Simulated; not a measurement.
Computed results, one entry a study.

```
Simulated STM of Au(100)-(3x1) missing row
1.0
     8.65499    0.00000    0.00000
     0.00000    2.88500    0.00000
     0.00000    0.00000   23.12000
Au
11
Direct
  0.16667 0.50000 0.36765
  0.50000 0.50000 0.36765
  0.83333 0.50000 0.36765
  0.00000 0.00000 0.45588
  0.33333 0.00000 0.45588
  0.66667 0.00000 0.45588
  0.16667 0.50000 0.54540
  0.50737 0.50000 0.55128
  0.82597 0.50000 0.55128
  0.00110 0.00000 0.63516
  0.33224 0.00000 0.63516
# method: plane-wave DFT, PBE, built-in PAW; Tersoff-Hamann images (and 1 further level or step)
# program: unnamed code
# settings of one run: cutoff 420 eV, 8×20×1 k-mesh, Fermi-Dirac occupations, smearing width 0.05 eV, surface Au(100)-(3x1) missing row, biases (-0.3, -1, -2, 0.3, 1, 2) V, heights (3, 4.5) Å, PAW set soft 2
# cost: 4 runs, 4.3 min in all on 4 threads of AMD EPYC 9R14 (Zen 4), shared host (the runs of this entry)
# notes: The program’s warnings: xc potential rough in thin density. The in-plane cell was held at the value typed in, not relaxed. Spin-orbit coupling is left out, which matters for the bands of elements this heavy.
# work function: 4.99 eV
# filled states, sample bias -0.3 V, setpoint the mean density at 3 Å: corrugation 1.5 Å, highest over Au
# filled states, sample bias -0.3 V, setpoint the mean density at 4.5 Å: corrugation 0.89 Å, highest 0.9 Å off the nearest upper atom (Au)
# filled states, sample bias -1 V, setpoint the mean density at 3 Å: corrugation 1.4 Å, highest over Au
# filled states, sample bias -1 V, setpoint the mean density at 4.5 Å: corrugation 0.84 Å, highest 0.7 Å off the nearest upper atom (Au)
# filled states, sample bias -2 V, setpoint the mean density at 3 Å: corrugation 1.4 Å, highest over Au
# filled states, sample bias -2 V, setpoint the mean density at 4.5 Å: corrugation 0.80 Å, highest 1.0 Å off the nearest upper atom (Au)
# empty states, sample bias +0.3 V, setpoint the mean density at 3 Å: corrugation 1.4 Å, highest over Au
# empty states, sample bias +0.3 V, setpoint the mean density at 4.5 Å: corrugation 0.68 Å, highest over Au
# empty states, sample bias +1 V, setpoint the mean density at 3 Å: corrugation 1.3 Å, highest over Au
# empty states, sample bias +1 V, setpoint the mean density at 4.5 Å: corrugation 0.74 Å, highest 1.4 Å off the nearest upper atom (Au)
# empty states, sample bias +2 V, setpoint the mean density at 3 Å: corrugation 1.4 Å, highest over Au
# empty states, sample bias +2 V, setpoint the mean density at 4.5 Å: corrugation 0.74 Å, highest 0.7 Å off the nearest upper atom (Au)
```

[Logs are printed without paths, hosts, clocks, repeated set-up lines and the standing remarks that a program may print on its own settings, such as how far it seeks lower states.]

[Hosts, paths, dates, database ids (printed as entryN), source tags and the programs' standing remarks are cut or masked in the printed files.]
